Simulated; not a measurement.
# BiAs (model cell, started as CsCl type): phonon inputs changed

Which inputs matter for the phonons of BiAs (model cell, started as CsCl type), and which break the run?

Main program and level: unnamed code; DFT PBEsol, scalar-relativistic, plane waves, PAW.

The structure was built from a prototype and need not be the compound's stable phase.

## Step 1: The starting structure

Symmetry: Pm-3m, No. 221, cubic system. The conventional cell has a = 3.629 Å, b = 3.629 Å, c = 3.629 Å, α = 90.00°, β = 90.00°, γ = 90.00°. Nearest to Bi lie 8 As at 3.14 Å. Nearest to As lie 8 Bi at 3.14 Å. Farther neighbours are not listed.

## Step 2: Modes at Γ

The cell comes from relaxations at this level that are not shown. The zone centre comes first: it holds the modes that light can see, as far as symmetry allows. No field response is asked, since the mesh shows no gap.

input.yaml

```yaml
crystal:
  lattice:
    - [3.6289249598, 0.0, 0.0]
    - [0.0, 3.6289249598, 0.0]
    - [0.0, 0.0, 3.6289249598]
  atoms:
    - { symbol: Bi, position: [0.0, 0.0, 0.0] }
    - { symbol: As, position: [0.5, 0.5, 0.5] }
kpoints:
  mp_grid: { grid: [12, 12, 12] }
hamiltonian:
  xc: pbesol
scf:
  occupations: { method: methfessel_paxton, width: 0.15 }
output:
  eigenvalues: true
phonons:
  method: dfpt
```

Started as:

```
$ dft run input.yaml --threads 4 --pin off --max-ram 7168MiB --backend cpu --events-out ev --progress --plain --runs-dir out
```

Numbers of over 12 decimals in the logs are rounded to 6 here.

Output:

```text
Engine: dft, aarch64-unknown-linux-gnu
Pseudopotentials: kind: paw
Pseudopotential: Bi, paw, valence charge 15, recommended cutoff 420 eV (normal), Bi.paw
Pseudopotential: As, paw, valence charge 15, recommended cutoff 420 eV (normal), As.paw
Functional definition: PBEsol
  exchange = pbesol_x
  correlation = pbesol_c
Crystal: 2 atoms, lattice volume = 47.790 Å³
Basis set: ecut = 420 eV, 925 PW (Γ), exchange–correlation on 50×50×50 points (8 copies of the dense FFT grid, shifted against one another)
Bands: 19, of which v1, the nominal top of the filled ones, is band 15 counted from 1 (14 counted from 0)
Symmetry: 48 space group operations
k-points: 196 of 1728 (irreducible under 8 space group operations, time reversal used)
Non-local potential: Bi, projectors of the file, l = 0: 2, l = 1: 2, l = 2: 2, l = 3: 2
Non-local potential: As, projectors of the file, l = 0: 2, l = 1: 2, l = 2: 3, l = 3: 1
PAW form: soft (Blöchl's): semilocal exchange-correlation on the pseudo side does not see the compensation charge
PAW frozen core: Bi, regenerated for the run's functional, and the local potential with it (the file was generated under x = pbe(κ = 0.804, μ = 0.219515), c = pbe(β = 0.066725))
PAW frozen core: As, regenerated for the run's functional, and the local potential with it (the file was generated under x = pbe(κ = 0.804, μ = 0.219515), c = pbe(β = 0.066725))
PAW one-centre angular grid: Bi, 590 points (default); XC on 64 Gauss nodes
PAW one-centre angular grid: As, 590 points (default); XC on 64 Gauss nodes
Initial density: superposition of atomic densities (neutral atoms: chi_scale 0, normalization atom), corrected by the library's trained network
Initial wavefunctions: pseudopotential atomic-orbital guess
Functional: x = pbesol(κ = 0.804, μ = 0.123457), c = pbesol(β = 0.046)
SCF iter   1: F=—  HF=-17054.619094 eV  |F-HF|=—  |Δ(HF+E_count)|=         —  Δρ=3.45e-3  dr2=1.21e-2  ethr=1.77e-3  ⟨swp⟩=5.3  Hψ=16195  notcnv=0
preconditioner: auto → Kerker (q_TF=auto, 2.525 Å⁻¹)  [metal: Δε(μ)=0.044 eV  Ē_g=18.259 eV  σ=0.150 eV  W_gap=0.24  n_scr=18 (ndim 8)  ℏωp=24.0 eV  f_vac=0.000  D(μ)=1.64/eV (n_scr^D=18)]
SCF iter   2: F=—  HF=-17054.615628 eV  |F-HF|=—  |Δ(HF+E_count)|=   3.47e-3  S|Δr|=    0.00e0  Δρ=1.78e-3  dr2=2.72e-3  ethr=4.02e-5  ⟨swp⟩=1.6  Hψ=6463  notcnv=0
SCF iter   3: F=—  HF=-17054.615021 eV  |F-HF|=—  |Δ(HF+E_count)|=   6.08e-4  S|Δr|=    0.00e0  Δρ=5.15e-4  dr2=2.24e-4  ethr=9.06e-6  ⟨swp⟩=2.0  Hψ=6664  notcnv=0
SCF iter   4: F=—  HF=-17054.614969 eV  |F-HF|=—  |Δ(HF+E_count)|=   5.22e-5  S|Δr|=    0.00e0  Δρ=2.10e-4  dr2=1.18e-5  ethr=7.47e-7  ⟨swp⟩=2.9  Hψ=6546  notcnv=0
SCF iter   5: F=—  HF=-17054.614964 eV  |F-HF|=—  |Δ(HF+E_count)|=   4.75e-6  S|Δr|=    0.00e0  Δρ=4.43e-5  dr2=6.79e-7  ethr=3.92e-8  ⟨swp⟩=2.1  Hψ=5615  notcnv=0
SCF iter   6: F=—  HF=-17054.614961 eV  |F-HF|=—  |Δ(HF+E_count)|=   3.26e-6  S|Δr|=    0.00e0  Δρ=1.96e-5  dr2=1.32e-7  ethr=2.26e-9  ⟨swp⟩=2.0  Hψ=6665  notcnv=0
SCF iter   7: F=—  HF=-17054.614961 eV  |F-HF|=—  |Δ(HF+E_count)|=   6.46e-9  S|Δr|=    0.00e0  Δρ=5.02e-6  dr2=8.90e-9  ethr=4.41e-10  ⟨swp⟩=2.0  Hψ=5556  notcnv=0
SCF iter   8: F=—  HF=-17054.614961 eV  |F-HF|=—  |Δ(HF+E_count)|=   3.20e-9  S|Δr|=    0.00e0  Δρ=6.13e-7  dr2=1.27e-10  ethr=2.97e-11  ⟨swp⟩=2.0  Hψ=5692  notcnv=0
SCF iter   9: F=-17054.614961 eV  HF=-17054.614961 eV  |F-HF|=7.28e-12  |Δ(HF+E_count)|=  8.37e-11  S|Δr|=    0.00e0  Δρ=7.90e-8  dr2=3.34e-12  ethr=1.00e-12  ⟨swp⟩=6.6  Hψ=17913  notcnv=0
SCF 1 converged in 9 iterations: F = -17054.614961 eV  dr2 = 3.34e-12
  greatest PAW one-centre occupation: 0.999 electrons in one spin orbital (limit 2), on the As atom at site 1 (counted from 0), in its partial waves of l = 2
DFPT response loops at Γ: preconditioner auto → Kerker (q_TF=auto, 2.525 Å⁻¹) (partly filled bands, converged f_vac=0.000); β = 1.00, the filter's whole step (`scf.mixing.beta` (0.50) is not read by the response loops under this deck's `scf.mixing.preconditioner`; to damp them name `kerker` or `kerker_dos`, under which they read `scf.mixing.beta`, and type it under 1.00, their step now; both keys bind the ground state too); Broyden in place of MSR1
SCF converged after 9 iterations
Stability not checked: this state was not tested for a lower state beside it, because cold or Methfessel-Paxton smearing, or corrected tetrahedra, fill the levels in a way that the test cannot read (fill_not_monotonic; see scf.lower_state_search)
Free energy (F): -17054.614961 eV
Harris-Foulkes:  -17054.614961 eV  (|F-HF|=7.28e-12)
Internal energy: -17054.612669 eV  (E = F + TS)
E sigma→0 (E₀):  -17054.614388 eV
Entropy (-TS):   -0.002292 eV (-1.146 meV/atom)
Fermi energy:    12.534364 eV
--- Per-component energies (eV) ---
  E_band       = -269.482798
  E_kinetic    = 405.255505
  E_local      = -2859.452513  (includes V_loc(G=0)·N_el)
  E_nonlocal   = -105.885265
  E_hartree    = 1284.831088
  E_xc         = -229.798248
  E_vxc        = -224.356471  (∫ρ·V_xc dr)
  E_paw        = -12301.495270  (= ΣΔE_a)
  E_vpaw       = -54.705708  (= ΣTr[D̂ρ^β])
  E_aug_tail   = -0.000449  (compensation charges beyond the density's cutoff)
  E_ewald      = -3249.123698
  E_core_change = 1.056181  (= ΣΔE_core)
  E_smearing   = -0.002292  (= −TS)
  E_closure    = 0.000000  (closes the sum)
  Σ components = -17054.614961   (vs F -17054.614961, Δ=0.00e0)
--- Band table (eV; the first three rows and the last of 196) ---
  k-point 0: bands = [... 11 lower, 5.1796, 10.5457, 10.5457, 10.5457, 16.3310, 16.3310, 18.4976, 18.4976]
  k-point 1: bands = [... 11 lower, 4.9952, 10.4533, 10.6304, 10.6304, 16.3927, 16.7427, 18.0634, 18.2518]
  k-point 2: bands = [... 11 lower, 4.4656, 10.3412, 10.8818, 10.8818, 16.5769, 16.6229, 17.5816, 17.5816]
  k-point 195: bands = [... 11 lower, 3.1418, 9.8152, 9.8152, 9.8152, 9.8748, 9.8748, 9.8748, 28.0546]
--- Phonons (Γ-DFPT): 2 representative perturbations + reference, on 196 of 1728 k-points (Σ response iterations 6) ---
  k mesh reduced under 8 symmetry operations, with k and −k counted as one. Each operation leaves every solved perturbation unchanged. A smaller set is not used because it would not reduce the number of displacements times k-points to solve
  ASR residual: 7.972e-5 → 0.000e0 eV/Å²; symmetrization residual: 6.975e-6 eV/Å²
  ASR residual per site (eV/Å²): 7.97e-5 1.54e-5
  Γ frequencies (cm⁻¹): -10.99 -10.99 -10.99 0.00 0.00 0.00
  non-analytic LO–TO correction: not included (Born effective charges unavailable; polar crystals: no LO–TO splitting at Γ)
```

It took 12 s on 4 threads of Arm Neoverse V2, shared host; peak memory 0.82 GiB.

The column dr2 measures how far the density is from self-consistency, as an energy; F and HF (Harris–Foulkes) agree once it is small.

This step gave:

- volume per atom: 23.89 Å³
- gap on the k-mesh: 0 eV
- sum-rule residual before enforcement: 7.97e-5 eV/Å²
- point group: m-3m
- highest optical mode at the zone centre (no LO-TO term): -10.99 cm⁻¹
- lowest optical zone-centre mode: -10.99 cm⁻¹

Patterns of degenerate modes are one choice out of their space. Modes at Γ, with each element's share of the kinetic energy (negative means imaginary):

```csv
mode,frequency (cm⁻¹),symmetry,Bi %,As %
1,-11.0,T1u,26,74
2,-11.0,T1u,26,74
3,-11.0,T1u,26,74
4,0.0,acoustic,74,26
5,0.0,acoustic,74,26
6,0.0,acoustic,74,26
```

Before it was imposed, the acoustic sum rule was missed by 8.0e-5 eV/Å². Small misses are needed for a sound result but don't prove that mesh and cutoff are converged. The lowest optical mode is imaginary, 11.0i cm⁻¹, so the energy falls along it.

## Step 3: Response at finite wavevector

Stability and thermal properties need the whole zone. Linear response on a 4×4×4 q mesh gives force constants as far as a supercell of that size would.

Changes to input.yaml since step 2:

```diff
@@ -18 +18,8 @@
   method: dfpt
+  qmesh: [4, 4, 4]
+  temperatures: { t_max: 1000, t_step: 50 }
+  qpath:
+    path:
+      - [[0.0, 0.0, 0.0], [0.0, 0.5, 0.0], [0.5, 0.5, 0.0], [0.0, 0.0, 0.0], [0.5, 0.5, 0.5], [0.0, 0.5, 0.0]]
+      - [[0.5, 0.5, 0.5], [0.5, 0.5, 0.0]]
+    npoints: 10
```

Output:

```text
[...]
Crystal: 2 atoms, lattice volume = 47.790 Å³
Basis set: ecut = 420 eV, 925 PW (Γ), exchange–correlation on 50×50×50 points (8 copies of the dense FFT grid, shifted against one another)
Bands: 19, of which v1, the nominal top of the filled ones, is band 15 counted from 1 (14 counted from 0)
Symmetry: 48 space group operations
k-points: 84 of 1728
[...]
SCF iter   1: F=—  HF=-17054.619062 eV  |F-HF|=—  |Δ(HF+E_count)|=         —  Δρ=3.45e-3  dr2=1.21e-2  ethr=1.77e-3  ⟨swp⟩=5.4  Hψ=6963  notcnv=0
[...]
SCF iter   9: F=-17054.614961 eV  HF=-17054.614961 eV  |F-HF|=7.28e-12  |Δ(HF+E_count)|=  1.06e-10  S|Δr|=    0.00e0  Δρ=8.17e-8  dr2=3.60e-12  ethr=1.00e-12  ⟨swp⟩=6.6  Hψ=7715  notcnv=0
SCF 1 converged in 9 iterations: F = -17054.614961 eV  dr2 = 3.60e-12
[...]
iter 1 solved again at ethr=5.83e-8 eV; its pass at ethr=3.10e-3 eV (dr2=1.75e-5 eV) is discarded
SCF iter   1: F=—  HF=-17054.614958 eV  |F-HF|=—  |Δ(HF+E_count)|=         —  Δρ=7.20e-7  dr2=1.24e-10  ethr=5.83e-8  ⟨swp⟩=3.8  Hψ=11613  notcnv=0
eigensolver tolerance schedule: the retry pair's looser diagonalisation over-reported the residual by 141066.48 of it (diagonalisation noise at an unbounded share of the residual, at the tolerance the schedule requests for it); recorded, not acted on — ethr = c·dr2/N_el stays at c = 1.0e-1
[...]
SCF iter   2: F=—  HF=-17054.614961 eV  |F-HF|=—  |Δ(HF+E_count)|=   2.54e-6  S|Δr|=    0.00e0  Δρ=3.82e-7  dr2=3.32e-11  ethr=1.00e-12  ⟨swp⟩=4.0  Hψ=4517  notcnv=0
[...]
SCF iter   4: F=-17054.614961 eV  HF=-17054.614961 eV  |F-HF|=1.09e-11  |Δ(HF+E_count)|=  2.91e-11  S|Δr|=    0.00e0  Δρ=1.61e-7  dr2=5.97e-12  ethr=1.00e-12  ⟨swp⟩=2.0  Hψ=3194  notcnv=0
SCF 2 converged in 4 iterations: F = -17054.614961 eV  dr2 = 5.97e-12
phonons: the bands overlap, so this run is a metal and interpolates without the dipole-dipole term. If the crystal is really an insulator or semiconductor, its LO-TO splitting is missing
NSCF: frozen V_eff on 84 k-points
[...]
DFPT response loops at q = (0, 0, 0) (fractional): preconditioner auto → Kerker (q_TF=auto, 2.525 Å⁻¹) (partly filled bands, converged f_vac=0.000); β = 1.00, the filter's whole step (`scf.mixing.beta` (0.50) is not read by the response loops under this deck's `scf.mixing.preconditioner`; to damp them name `kerker` or `kerker_dos`, under which they read `scf.mixing.beta`, and type it under 1.00, their step now; both keys bind the ground state too); Broyden in place of MSR1
[...]
SCF converged after 9 iterations
[...]
Free energy (F): -17054.614961 eV
[...]
Internal energy: -17054.612669 eV  (E = F + TS)
E sigma→0 (E₀):  -17054.614388 eV
Entropy (-TS):   -0.002292 eV (-1.146 meV/atom)
Fermi energy:    12.534364 eV
[...]
--- Band table (eV; the first three rows and the last of 84) ---
  k-point 0: bands = [... 11 lower, 5.1796, 10.5457, 10.5457, 10.5457, 16.3310, 16.3310, 18.4976, 18.4976]
  k-point 1: bands = [... 11 lower, 4.9952, 10.4533, 10.6304, 10.6304, 16.3927, 16.7427, 18.0634, 18.2518]
  k-point 2: bands = [... 11 lower, 4.4656, 10.3412, 10.8818, 10.8818, 16.5769, 16.6229, 17.5816, 17.5816]
  k-point 83: bands = [... 11 lower, 3.1418, 9.8152, 9.8152, 9.8152, 9.8748, 9.8748, 9.8748, 28.0546]
--- Phonons (Γ-DFPT): 2 representative perturbations + reference (Σ response iterations 6) ---
  ASR residual: 9.029e-5 → 0.000e0 eV/Å²; symmetrization residual: 2.205e-5 eV/Å²
  ASR residual per site (eV/Å²): 9.03e-5 2.41e-5
  Γ frequencies (cm⁻¹): -10.99 -10.99 -10.99 0.00 0.00 0.00
--- Phonons (arbitrary-q DFPT): 10 irreducible q on the 4×4×4 mesh ---
  q = [0.0000, 0.0000, 0.0000] (star 1, of the zone-centre solve; hermiticity 1.80e-3, symmetrization 8.35e-9): -10.99 -10.99 -10.99 -0.00 0.00 0.00
  q = [0.0000, 0.0000, 0.2500] (star 6, 4 solved perturbations in 1848 linear systems a pass and spin channel, the states on 588 of 1728 k-point pairs; hermiticity 1.49e-5, symmetrization 8.94e-12): 25.94 25.94 43.89 43.89 54.06 73.90
[...]
q = [0.0000, 0.2500, -0.5000] (star 12, 6 solved perturbations on 588 of 1728 k-point pairs; hermiticity 5.64e-6, symmetrization 2.19e-13): -59.50 -24.55 45.39 55.47 76.66 94.10
[...]
sum rule: each row above includes the acoustic sum rule's correction from the zone centre's row sums; it moved no ω² by more than (0.34 cm⁻¹)²
  mesh force constants: q→R imaginary residual 1.66e-18; ASR residual 9.029e-5 → 0.000e0 eV/Å²; symmetrization residual 9.992e-16 eV/Å²
  interpolated dispersion: 62 rows × 6 modes
  density of states and harmonic sums: on the 20×20×20 q-mesh, interpolated from the force constants of a 4×4×4 supercell (no non-analytic term)
  largest difference from the sums on the solved wave vectors: F 2.34e-2 eV, S 2.35e-5 and C_V 1.28e-6 eV/K
  zero-point energy: 0.018829 eV/cell   skipped modes (ω ≤ 0): 208, of them read as no rigid motion or as one in doubt: 205 (7.526e-1 modes/cell left out, lowest -81.60 cm⁻¹)   left out of the sums: 1.26e-1 of the cell's modes: C_V's classical limit lies that fraction below 3 k_B per atom; for a crystal, a wire or a layer, F and S can be off by more, and a phonons.interpolated_qmesh denser along its periods is the remedy for the sampling
```

Elapsed: 6.1 min, on 4 threads; peak memory 2.4 GiB.

This step gave:

```
sum-rule residual before enforcement                    : 9.03e-5 eV/Å²
lowest frequency on the path                            : -81.60 cm⁻¹
highest frequency on the path or at a solved wavevector : 118.4 cm⁻¹
lowest mode on the q mesh (acoustic modes at Γ apart)   : -81.6 cm⁻¹
```

Frequencies (cm⁻¹) solved at each irreducible wavevector; negative means imaginary. Frequencies by wavevector, by row:

```csv
q in reciprocal lattice units,star,mode 1,mode 2,mode 3,mode 4,mode 5,mode 6
0 0 0,1,-11,-11,-11,0,0,0
0 0 0.25,6,25.9,25.9,43.9,43.9,54.1,73.9
0 0 -0.5,3,32.5,32.5,56.3,56.3,79.7,110.2
0 0.25 0.25,12,-39.6,28.7,31.5,40.3,48.8,97
0 0.25 -0.5,12,-59.5,-24.6,45.4,55.5,76.7,94.1
0 -0.5 -0.5,3,-81.6,-47.3,44.5,44.5,78.4,78.4
0.25 0.25 0.25,8,35.1,48.8,48.8,62.5,74.8,74.8
0.25 0.25 -0.5,12,24,30.2,59.9,71.5,88.8,94.2
0.25 -0.5 -0.5,6,44.7,61.4,61.4,73,78.2,78.2
-0.5 -0.5 -0.5,1,79.1,79.1,79.1,118.4,118.4,118.4
```

Symmetry leaves 10 wavevectors to solve. The lowest mode among them, the acoustic zeros apart, lies at q = (0, -0.5, -0.5) and is imaginary, 81.6i cm⁻¹, so the energy falls along it.

## Step 4: Test: finite displacements in a 5×5×5 supercell

The change under test: finite displacements in a 5×5×5 supercell. Against the base run the input also has a cap on SCF iterations.

Changes to input.yaml since step 3:

```diff
@@ -14,2 +14,3 @@
   occupations: { method: methfessel_paxton, width: 0.15 }
+  max_iter: 70
 output:
@@ -17,4 +18,4 @@
 phonons:
-  method: dfpt
-  qmesh: [4, 4, 4]
+  method: fd
+  supercell: [5, 5, 5]
   temperatures: { t_max: 1000, t_step: 50 }
```

Output:

```text
Error: 3 input errors — fix all and re-run
  1. invalid value for `phonons.supercell`: axis 0: the count 5 must divide kpoints.mp_grid.grid dimension 12 — the displaced supercells solve the k-mesh folded onto them, whose points must be the deck's own; the next dimension that the batch's repeats divide is 15
  2. invalid value for `phonons.supercell`: axis 1: the count 5 must divide kpoints.mp_grid.grid dimension 12 — the displaced supercells solve the k-mesh folded onto them, whose points must be the deck's own; the next dimension that the batch's repeats divide is 15
  3. invalid value for `phonons.supercell`: axis 2: the count 5 must divide kpoints.mp_grid.grid dimension 12 — the displaced supercells solve the k-mesh folded onto them, whose points must be the deck's own; the next dimension that the batch's repeats divide is 15
```

Elapsed: 0.01 s, on 4 threads; peak memory 0.13 GiB.

The program refused the input before any cycle.

The program's message: “Error: 3 input errors — fix all and re-run
  1. invalid value for `phonons.supercell`: axis 0: the count 5 must divide kpoints.mp_grid.grid dimension 12 — the displaced supercells solve the k-mesh fol …”

The fault put into the input: a supercell that doesn't divide the k mesh.

(Continued in part 2 of 2.)

[Logs are printed without paths, hosts, clocks, repeated set-up lines and the standing remarks that a program may print on its own settings, such as how far it seeks lower states.]

[Hosts, paths, dates, database ids (printed as entryN), source tags and the programs' standing remarks are cut or masked in the printed files.]
